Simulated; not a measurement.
# Simulated STM of NH3 on Mg(0001), top site

What would an STM show on NH3 on Mg(0001), top site at several biases?

Calculated with an electronic-structure code; plane-wave DFT, PBE-D3(BJ), built-in PAW, in the first sound run; inputs show where later runs differ.

## Step 1: Starting point

The cell holds 31 atoms: 27 Mg, 1 N and 3 H. Its edges and angles: a = 9.630 Å, b = 9.630 Å, c = 24.501 Å, α = 90.0°, β = 90.0°, γ = 60.0°. Vacuum lies along c.

## Step 2: Relaxation

The structure is relaxed first, because levels and dipoles at a surface follow the positions of the outer atoms.

Contents of input.yaml:

```yaml
crystal:
  lattice:
    - [9.63, 0.0, 0.0]
    - [4.815, 8.3398246384, 0.0]
    - [0.0, 0.0, 24.5013378067]
  atoms:
    - { symbol: Mg, position: [0.0, 0.0, 0.3469198322] }
    - { symbol: Mg, position: [0.0, 0.33333333, 0.3469198322] }
    - { symbol: Mg, position: [0.0, 0.66666667, 0.3469198322] }
    - { symbol: Mg, position: [0.33333333, 0.0, 0.3469198322] }
    - { symbol: Mg, position: [0.33333333, 0.33333333, 0.3469198322] }
    - { symbol: Mg, position: [0.33333333, 0.66666667, 0.3469198322] }
    - { symbol: Mg, position: [0.66666667, 0.0, 0.3469198322] }
    - { symbol: Mg, position: [0.66666667, 0.33333333, 0.3469198322] }
    - { symbol: Mg, position: [0.66666667, 0.66666667, 0.3469198322] }
    - { symbol: Mg, position: [0.22222222, 0.22222222, 0.4533025946] }
    - { symbol: Mg, position: [0.22222222, 0.55555556, 0.4533025946] }
    - { symbol: Mg, position: [0.22222222, 0.88888889, 0.4533025946] }
    - { symbol: Mg, position: [0.55555556, 0.22222222, 0.4533025946] }
    - { symbol: Mg, position: [0.55555556, 0.55555556, 0.4533025946] }
    - { symbol: Mg, position: [0.55555556, 0.88888889, 0.4533025946] }
    - { symbol: Mg, position: [0.88888889, 0.22222222, 0.4533025946] }
    - { symbol: Mg, position: [0.88888889, 0.55555556, 0.4533025946] }
    - { symbol: Mg, position: [0.88888889, 0.88888889, 0.4533025946] }
    - { symbol: Mg, position: [0.0, 0.0, 0.5596853571] }
    - { symbol: Mg, position: [0.0, 0.33333333, 0.5596853571] }
    - { symbol: Mg, position: [0.0, 0.66666667, 0.5596853571] }
    - { symbol: Mg, position: [0.33333333, 0.0, 0.5596853571] }
    - { symbol: Mg, position: [0.33333333, 0.33333333, 0.5596853571] }
    - { symbol: Mg, position: [0.33333333, 0.66666667, 0.5596853571] }
    - { symbol: Mg, position: [0.66666667, 0.0, 0.5596853571] }
    - { symbol: Mg, position: [0.66666667, 0.33333333, 0.5596853571] }
    - { symbol: Mg, position: [0.66666667, 0.66666667, 0.5596853571] }
    - { symbol: "N", position: [0.0, 0.0, 0.6372321431] }
    - { symbol: H, position: [0.0546906927, 0.8873360319, 0.6530801678] }
    - { symbol: H, position: [0.0579733142, 0.0546906919, 0.6530801184] }
    - { symbol: H, position: [0.8873359931, 0.0579732762, 0.6530801184] }
kpoints:
  mp_grid: { grid: [4, 4, 1] }
hamiltonian:
  xc: pbe
  dispersion: d3bj
scf:
  occupations: { method: fermi_dirac, width: 0.1 }
  convergence: { dr2_threshold: 1.0e-08 }
efield:
  axis: 3
  dipole_correction: true
  ramp_position: 0.97
  ramp_width: 0.06
relax:
  f_tol: 0.015
  max_steps: 90
  constraints: [{ sites: [0, 1, 2, 3, 4, 5, 6, 7, 8] }]
output:
  write_potential: true
  write_density: true
  volumetric_format: npy
```

Command:

```
$ dft run input.yaml --threads 4 --pin off --max-ram 12288MiB --backend cpu --events-out ev --progress --plain --runs-dir out
```

Numbers of over 12 decimals in the logs are rounded to 6 here.

Output:

```text
Warning: the atoms were moved onto the symmetric positions of the space group found under crystal.symmetry.tolerance 1.0e-5 (fractional; no operation is sought that the atoms, as they stand in a round, miss by more than twice it, and no atom is moved by as much as it), and the run uses the moved positions. Before a round's move an operation carried an atom to 1.27e-6 Å from where it should land, the largest such dist [...]
Engine: dft, aarch64-unknown-linux-gnu
Pseudopotentials: kind: paw
Pseudopotential: Mg, paw, valence charge 10, recommended cutoff 420 eV (normal), Mg.paw
Pseudopotential: N, paw, valence charge 5, recommended cutoff 420 eV (normal), N.paw
Pseudopotential: H, paw, valence charge 1, recommended cutoff 420 eV (normal), H.paw
Functional definition: PBE
  parameter kappa = 0.804
  parameter beta = 0.066725
  exchange = pbe_x(kappa = kappa, mu = beta*pi^2/3)
  correlation = pbe_c(beta = beta)
Crystal: 31 atoms, lattice volume = 1967.764 Å³
Basis set: ecut = 420 eV, 38295 PW (Γ), exchange–correlation on 144×144×360 points (8 copies of the dense FFT grid, shifted against one another)
Bands: 170, of which v1, the nominal top of the filled ones, is band 139 counted from 1 (138 counted from 0)
Symmetry: 3 space group operations
Space group: P3 (ITA 143), of the structure as read, at distance tolerance 1.3e-4 Å
k-points: 4 of 16 (time reversal used)
Non-local potential: Mg, projectors of the file, l = 0: 3, l = 1: 2, l = 2: 1
Non-local potential: N, projectors of the file, l = 0: 2, l = 1: 2, l = 2: 1
Non-local potential: H, projectors of the file, l = 0: 2, l = 1: 1
PAW form: soft (Blöchl's): semilocal exchange-correlation on the pseudo side does not see the compensation charge
PAW one-centre angular grid: Mg, 110 points (default); XC on 64 Gauss nodes
PAW one-centre angular grid: N, 110 points (default); XC on 64 Gauss nodes
PAW one-centre angular grid: H, 110 points (default); XC on 64 Gauss nodes
Initial density: superposition of atomic densities (neutral atoms: chi_scale 0, normalization atom), corrected by the library's trained network
Initial wavefunctions: pseudopotential atomic-orbital guess
Functional: x = pbe(κ = 0.804, μ = 0.219515), c = pbe(β = 0.066725)
SCF iter   1: F=—  HF=-52375.462650 eV  |F-HF|=—  |Δ(HF+E_count)|=         —  Δρ=1.07e-3  dr2=6.35e-1  ethr=1.77e-3  p=0.296 e·Å  D=2.72e-2 V/Å  ΔV_dip=-0.67 eV  dr2_dipole=2.41e-1  V_vac-E_F(+/−)=3.23/3.90 eV  ⟨swp⟩=15.8  Hψ=4095  notcnv=0  defer=7
efield: sawtooth ramp at fractional position 0.9700 (set: `efield.ramp_position`, or a place that a band, a saddle search or an elastic batch's reference lends), width 0.0600; the density the first Hamiltonian is built on has a dipole p = 0.296 e·Å; the dipole correction subtracts the counter field D = 2.72e-2 V/Å, which shifts the + side's vacuum level by -0.67 eV against the − side's; the planar-averaged density in the ramp window peaks in size at 2.5e-5 e/Å³
preconditioner: auto → LDOS  [metal: Δε(μ)=0.031 eV  Ē_g=5.082 eV  σ=0.100 eV  W_gap=0.08  n_scr=224 (ndim 8)  ℏωp=6.5 eV  f_vac=0.593  D(μ)=15.35/eV (n_scr^D=50)  β→1.0]
SCF iter   2: F=—  HF=-52375.435374 eV  |F-HF|=—  |Δ(HF+E_count)|=   2.73e-2  Δρ=4.91e-4  dr2=7.47e-3  ethr=2.29e-4  p=0.297 e·Å  D=2.73e-2 V/Å  ΔV_dip=-0.67 eV  dr2_dipole=5.16e-6  V_vac-E_F(+/−)=3.14/3.80 eV  ⟨swp⟩=2.5  Hψ=1023  notcnv=0  defer=9
SCF iter   3: F=—  HF=-52375.435941 eV  |F-HF|=—  |Δ(HF+E_count)|=   5.67e-4  Δρ=3.43e-4  dr2=3.34e-3  ethr=2.69e-6  p=0.294 e·Å  D=2.71e-2 V/Å  ΔV_dip=-0.66 eV  dr2_dipole=4.27e-4  V_vac-E_F(+/−)=3.13/3.79 eV  ⟨swp⟩=3.0  Hψ=953  notcnv=0  defer=9
SCF iter   4: F=—  HF=-52375.435307 eV  |F-HF|=—  |Δ(HF+E_count)|=   6.34e-4  Δρ=7.23e-5  dr2=1.99e-4  ethr=1.20e-6  p=0.295 e·Å  D=2.71e-2 V/Å  ΔV_dip=-0.67 eV  dr2_dipole=5.69e-5  V_vac-E_F(+/−)=3.12/3.78 eV  ⟨swp⟩=3.0  Hψ=797  notcnv=0  defer=9
SCF iter   5: F=—  HF=-52375.435308 eV  |F-HF|=—  |Δ(HF+E_count)|=   1.23e-6  Δρ=1.42e-5  dr2=5.95e-6  ethr=7.16e-8  p=0.293 e·Å  D=2.69e-2 V/Å  ΔV_dip=-0.66 eV  dr2_dipole=3.80e-9  V_vac-E_F(+/−)=3.12/3.78 eV  ⟨swp⟩=3.0  Hψ=802  notcnv=0  defer=9
SCF iter   6: F=—  HF=-52375.435555 eV  |F-HF|=—  |Δ(HF+E_count)|=   2.47e-4  Δρ=3.30e-6  dr2=4.28e-7  ethr=2.14e-9  p=0.292 e·Å  D=2.69e-2 V/Å  ΔV_dip=-0.66 eV  dr2_dipole=2.82e-9  V_vac-E_F(+/−)=3.12/3.78 eV  ⟨swp⟩=3.0  Hψ=1158  notcnv=0  defer=9
SCF iter   7: F=—  HF=-52375.435555 eV  |F-HF|=—  |Δ(HF+E_count)|=   2.16e-7  Δρ=8.26e-7  dr2=2.39e-8  ethr=1.54e-10  p=0.292 e·Å  D=2.68e-2 V/Å  ΔV_dip=-0.66 eV  dr2_dipole=4.23e-10  V_vac-E_F(+/−)=3.12/3.78 eV  ⟨swp⟩=2.8  Hψ=1142  notcnv=0  defer=9
SCF iter   8: F=-52375.435555 eV  HF=-52375.435555 eV  |F-HF|=4.89e-9  |Δ(HF+E_count)|=   3.06e-8  Δρ=2.01e-7  dr2=1.20e-9  ethr=3.60e-12  p=0.292 e·Å  D=2.68e-2 V/Å  ΔV_dip=-0.66 eV  dr2_dipole=4.64e-15  V_vac-E_F(+/−)=3.12/3.78 eV  ⟨swp⟩=9.8  Hψ=3463  notcnv=0
SCF 1 converged in 8 iterations: F = -52375.435555 eV  dr2 = 1.20e-9
  greatest PAW one-centre occupation: 1.000 electrons in one spin orbital (limit 2), on the Mg atom at site 18 (counted from 0), in its partial waves of l = 0
relax step   1: F+E_penalty+E_count = -52375.43555534 eV  Δ(F+E_penalty+E_count) = +0.000e0 eV  max|allowed force component| = 2.673e0 eV/Å  Δτ_max = 0.0000 Å  (8 SCF iters, accepted)
Initial density: handed on by an earlier stage of this run
Initial wavefunctions: those handed on with the density
iter 1 solved again at ethr=9.45e-5 eV; its pass at ethr=3.10e-3 eV (dr2=2.63e-1 eV) is discarded
SCF iter   1: F=—  HF=-52375.763180 eV  |F-HF|=—  |Δ(HF+E_count)|=         —  Δρ=4.89e-3  dr2=2.63e-1  ethr=9.45e-5  p=0.292 e·Å  D=2.68e-2 V/Å  ΔV_dip=-0.66 eV  dr2_dipole=4.10e-3  V_vac-E_F(+/−)=3.13/3.79 eV  ⟨swp⟩=1.8  Hψ=2218  notcnv=0  defer=5
efield: sawtooth ramp at fractional position 0.9700 (set: `efield.ramp_position`, or a place that a band, a saddle search or an elastic batch's reference lends), width 0.0600; the density the first Hamiltonian is built on has a dipole p = 0.292 e·Å; the dipole correction subtracts the counter field D = 2.68e-2 V/Å, which shifts the + side's vacuum level by -0.66 eV against the − side's; the planar-averaged density in the ramp window peaks in size at 7.7e-7 e/Å³
preconditioner: auto → LDOS  [metal: Δε(μ)=0.088 eV  Ē_g=5.068 eV  σ=0.100 eV  W_gap=0.21  n_scr=224 (ndim 8)  ℏωp=6.5 eV  f_vac=0.594  D(μ)=14.69/eV (n_scr^D=50)  β→1.0]
[...]
SCF iter   4: F=—  HF=-52375.892124 eV  |F-HF|=—  |Δ(HF+E_count)|=   1.15e-4  Δρ=1.53e-5  dr2=3.99e-6  ethr=1.48e-8  p=0.351 e·Å  D=3.23e-2 V/Å  ΔV_dip=-0.79 eV  dr2_dipole=1.34e-8  V_vac-E_F(+/−)=2.98/3.77 eV  ⟨swp⟩=3.0  Hψ=1072  notcnv=0  defer=10
SCF iter   5: F=—  HF=-52375.891989 eV  |F-HF|=—  |Δ(HF+E_count)|=   1.35e-4  Δρ=1.61e-6  dr2=1.19e-7  ethr=1.44e-9  p=0.351 e·Å  D=3.23e-2 V/Å  ΔV_dip=-0.79 eV  dr2_dipole=9.26e-9  V_vac-E_F(+/−)=2.98/3.77 eV  ⟨swp⟩=3.0  Hψ=820  notcnv=0  defer=10
SCF iter   6: F=—  HF=-52375.891989 eV  |F-HF|=—  |Δ(HF+E_count)|=   7.98e-8  Δρ=5.05e-7  dr2=1.36e-8  ethr=3.60e-12  p=0.351 e·Å  D=3.23e-2 V/Å  ΔV_dip=-0.79 eV  dr2_dipole=1.61e-9  V_vac-E_F(+/−)=2.98/3.77 eV  ⟨swp⟩=9.8  Hψ=3774  notcnv=0
SCF iter   7: F=-52375.891989 eV  HF=-52375.891989 eV  |F-HF|=1.24e-10  |Δ(HF+E_count)|=   1.18e-8  Δρ=8.79e-8  dr2=2.26e-10  ethr=3.60e-12  p=0.351 e·Å  D=3.23e-2 V/Å  ΔV_dip=-0.79 eV  dr2_dipole=9.22e-14  V_vac-E_F(+/−)=2.98/3.77 eV  ⟨swp⟩=8.5  Hψ=3357  notcnv=0
SCF 7 converged in 7 iterations: F = -52375.891989 eV  dr2 = 2.26e-10
  greatest PAW one-centre occupation: 1.000 electrons in one spin orbital (limit 2), on the Mg atom at site 9 (counted from 0), in its partial waves of l = 0
relax step   7: F+E_penalty+E_count = -52375.89198925 eV  Δ(F+E_penalty+E_count) = -2.583e-4 eV  max|allowed force component| = 3.554e-3 eV/Å  Δτ_max = 0.0198 Å  (7 SCF iters, accepted)
NSCF: frozen V_eff on 4 k-points
the band table was solved once a step of the walk had ended and its energy, with any forces and stress, was formed, with the checks that follow a solve (3028 applications of the Hamiltonian). They found nothing against the state; the energy, forces and stress were not computed again (output.eigenvalues in the input reference)
SCF converged after 7 iterations
Free energy (F): -52375.891989 eV
Harris-Foulkes:  -52375.891989 eV  (|F-HF|=1.24e-10)
Internal energy: -52375.414909 eV  (E = F + TS)
E sigma→0 (E₀):  -52375.653449 eV
Entropy (-TS):   -0.477080 eV (-15.390 meV/atom)
Fermi energy:    -0.401006 eV
Dipole field:    D = 0.032256 V/Å  (p = 0.350770 e·Å, saw-weighted, corrected)
Work function:   Φ+ = 2.9836 eV   Φ− = 3.7739 eV
Levels:          The Fermi level and band energies are counted from a zero that moves with the ramp; work functions are not
--- Per-component energies (eV) ---
  E_band       = -11368.996101
  E_kinetic    = 2181.507733
  E_local      = -209888.054209  (includes V_loc(G=0)·N_el)
  E_nonlocal   = 2636.983892
  E_hartree    = 97784.498458
  E_xc         = -842.073284
  E_vxc        = -1084.455301  (∫ρ·V_xc dr)
  E_paw        = -8031.383016  (= ΣΔE_a)
  E_vpaw       = -793.242648  (= ΣTr[D̂ρ^β])
  E_aug_tail   = -0.003867  (compensation charges beyond the density's cutoff)
  E_efield     = 0.005657  (sawtooth field / dipole correction)
  E_vefield    = 9.270784  (∫n·V_field dr)
  E_ewald      = 63788.736964
  E_disp       = -5.633238  (pairwise vdW)
  E_smearing   = -0.477080  (= −TS)
  E_closure    = -0.000000  (closes the sum)
  Σ components = -52375.891989   (vs F -52375.891989, Δ=0.00e0)
--- Forces (eV/Å), atoms counted from 1 ---
  atom   1  Mg     0.00000000     0.00000000     0.05128789
  atom   2  Mg    -0.01277028    -0.00943989    -0.00124754
  atom   3  Mg     0.00172325     0.01565398    -0.00116267
  atom   4  Mg    -0.01441838    -0.00633461    -0.00116267
  atom   5  Mg    -0.00000000    -0.00000000    -0.02808989
  atom   6  Mg    -0.00179004     0.01577933    -0.00124754
  atom   7  Mg     0.01456032    -0.00633944    -0.00124754
  atom   8  Mg     0.01269512    -0.00931937    -0.00116267
  atom   9  Mg    -0.00000000     0.00000000    -0.02704484
  atom  10  Mg    -0.00014926    -0.00011694     0.00027858
  atom  11  Mg    -0.00002664     0.00018773     0.00027858
  atom  12  Mg    -0.00020467     0.00010275    -0.00025452
  atom  13  Mg     0.00017590    -0.00007080     0.00027858
  atom  14  Mg     0.00007525     0.00000520     0.00049452
  atom  15  Mg    -0.00003312    -0.00006777     0.00049452
  atom  16  Mg     0.00001335    -0.00022862    -0.00025452
  atom  17  Mg    -0.00004213     0.00006257     0.00049452
  atom  18  Mg     0.00019132     0.00012587    -0.00025452
  atom  19  Mg    -0.00000000     0.00000000     0.00355421
  atom  20  Mg    -0.00016282    -0.00118903     0.00092019
  atom  21  Mg     0.00091215     0.00077328     0.00090485
  atom  22  Mg    -0.00112575     0.00040331     0.00090485
  atom  23  Mg    -0.00000000     0.00000000    -0.00006615
  atom  24  Mg    -0.00094832     0.00073552     0.00092019
  atom  25  Mg     0.00111114     0.00045351     0.00092019
  atom  26  Mg     0.00021360    -0.00117658     0.00090485
  atom  27  Mg    -0.00000000     0.00000000    -0.00006531
  atom  28  N      0.00000000     0.00000000    -0.00054400
  atom  29  H      0.00071996     0.00304277     0.00038817
  atom  30  H     -0.00299509    -0.00089788     0.00038817
  atom  31  H      0.00227513    -0.00214489     0.00038817
  max |Σ_I F_I| component: 3.35e-6 eV/Å
--- Band table (eV) ---
  k-point 0: bands = [... 135 lower, -0.6440, -0.5789, -0.5789, -0.4456, -0.4456, 0.2789, 0.2789, 0.5943, ... 27 higher]
  k-point 1: bands = [... 135 lower, -0.7118, -0.6525, -0.6035, -0.4556, -0.4430, -0.0449, 0.1606, 0.4311, ... 27 higher]
  k-point 2: bands = [... 135 lower, -0.7099, -0.6524, -0.4345, -0.2546, -0.2534, -0.2350, -0.2334, 0.3073, ... 27 higher]
  k-point 3: bands = [... 135 lower, -0.9384, -0.9096, -0.7844, -0.6928, -0.3330, -0.2632, -0.0621, 0.0126, ... 27 higher]
--- Relaxed structure (7 steps of the walk, 7 accepted, 0 SCFs on fresh bases) ---
  F+E_penalty+E_count = -52375.89198925 eV   max|allowed force component| = 3.554e-3 eV/Å
  atoms:
    - { symbol: Mg, position: [-6.626807550982556e-19, 0.0, 0.3469198322] }
    - { symbol: Mg, position: [-2.7755575615628914e-17, 0.33333333, 0.3469198322] }
    - { symbol: Mg, position: [0.0, 0.666667, 0.3469198322] }
    - { symbol: Mg, position: [0.33333333, -1.4474681906519393e-17, 0.3469198322] }
    - { symbol: Mg, position: [0.333333, 0.333333, 0.3469198322] }
    - { symbol: Mg, position: [0.33333333, 0.666667, 0.3469198322] }
    - { symbol: Mg, position: [0.66666667, -1.4474681906519393e-17, 0.3469198322] }
    - { symbol: Mg, position: [0.666667, 0.33333333, 0.3469198322] }
    - { symbol: Mg, position: [0.666667, 0.666667, 0.3469198322] }
    - { symbol: Mg, position: [0.222922, 0.222957, 0.451348] }
    - { symbol: Mg, position: [0.222957, 0.554122, 0.451348] }
    - { symbol: Mg, position: [0.219785, 0.890111, 0.453099] }
    - { symbol: Mg, position: [0.554122, 0.222922, 0.451348] }
    - { symbol: Mg, position: [0.555881, 0.555936, 0.451358] }
    - { symbol: Mg, position: [0.555936, 0.888183, 0.451358] }
    - { symbol: Mg, position: [0.890105, 0.219785, 0.453099] }
    - { symbol: Mg, position: [0.888183, 0.555881, 0.451358] }
    - { symbol: Mg, position: [0.890111, 0.890105, 0.453099] }
    - { symbol: Mg, position: [5.349353222435084e-19, 0, 0.563357] }
    - { symbol: Mg, position: [-4.335361662685666e-5, 0.335848, 0.555512] }
    - { symbol: Mg, position: [-4.144073073447663e-5, 0.664103, 0.555468] }
    - { symbol: Mg, position: [0.335938, -4.144073073460677e-5, 0.555468] }
    - { symbol: Mg, position: [0.333333, 0.333333, 0.557490] }
    - { symbol: Mg, position: [0.335848, 0.664195, 0.555512] }
    - { symbol: Mg, position: [0.664195, -4.335361662686016e-5, 0.555512] }
    - { symbol: Mg, position: [0.664103, 0.335938, 0.555468] }
    - { symbol: Mg, position: [0.666667, 0.666667, 0.556929] }
    - { symbol: N, position: [4.8968551555576144e-18, 0, 0.654277] }
    - { symbol: H, position: [0.051123, 0.885686, 0.669460] }
    - { symbol: H, position: [0.063191, 0.051123, 0.669460] }
    - { symbol: H, position: [0.885686, 0.063191, 0.669460] }
```

Run time: 4.4 min. Hardware: 4 threads of Arm Neoverse V1, shared host; peak memory 5.6 GiB.

Step by step:

```csv
step,energy less that of the first step (eV),largest force component (eV/Å)
1,0.0000,2.6735
2,-0.2886,1.5597
3,-0.3946,1.2465
4,-0.4392,0.3295
5,-0.4401,0.5525
6,-0.4562,0.0089
7,-0.4564,0.0036
```

Forces are held to the 3 operations that the run works with; a distortion that breaks them can't arise in this run.

The atoms that moved most (Å):

```csv
atom,dx,dy,dz,length
N28,0.000,0.000,0.418,0.418
H31,0.009,0.044,0.401,0.404
H30,0.033,-0.030,0.401,0.404
H29,-0.042,-0.014,0.401,0.404
Mg22,0.025,0.000,-0.103,0.106
Mg26,-0.012,0.022,-0.103,0.106
Mg21,-0.013,-0.021,-0.103,0.106
Mg25,-0.024,0.000,-0.102,0.105
```

The relaxed structure:

```
Mg N H
1.0
     9.63000    0.00000    0.00000
     4.81500    8.33982    0.00000
     0.00000    0.00000   24.50134
Mg N H
27 1 3
Cartesian
  0.0000 0.0000 8.5000
  1.6050 2.7799 8.5000
  3.2100 5.5599 8.5000
  3.2100 0.0000 8.5000
  4.8150 2.7799 8.5000
  6.4200 5.5599 8.5000
  6.4200 0.0000 8.5000
  8.0250 2.7799 8.5000
  9.6300 5.5599 8.5000
  3.2203 1.8594 11.0586
  4.8152 4.6213 11.0586
  6.4024 7.4234 11.1015
  6.4096 1.8591 11.0586
  8.0300 4.6364 11.0589
  9.6303 7.4073 11.0589
  9.6300 1.8330 11.1015
  11.2298 4.6360 11.0589
  12.8576 7.4233 11.1015
  0.0000 0.0000 13.8030
  1.6167 2.8009 13.6108
  3.1973 5.5385 13.6097
  3.2349 -0.0003 13.6097
  4.8150 2.7799 13.6593
  6.4323 5.5393 13.6108
  6.3960 -0.0004 13.6108
  8.0129 2.8017 13.6097
  9.6300 5.5599 13.6455
  0.0000 0.0000 16.0307
  4.7569 7.3865 16.4027
  0.8547 0.4264 16.4027
  8.8334 0.5270 16.4027
```

Numbers from this step:

```
energy at zero smearing        : -52375.6534 eV
work function, upper face      : 2.984 eV
work function, lower face      : 3.774 eV
dipole along the normal        : 0.3508 e·Å
step between the vacuum levels : -0.7903 eV
```

The relaxation took 7 steps and lowered the energy by 0.46 eV; the largest force on the free atoms ends at 0.0036 eV/Å.

The work function of the upper face is 2.98 eV.

(Part 1 of 4 ends here.)

[Logs are printed without paths, hosts, clocks, repeated set-up lines and the standing remarks that a program may print on its own settings, such as how far it seeks lower states.]

[Hosts, paths, dates, database ids (printed as entryN), source tags and the programs' standing remarks are cut or masked in the printed files.]
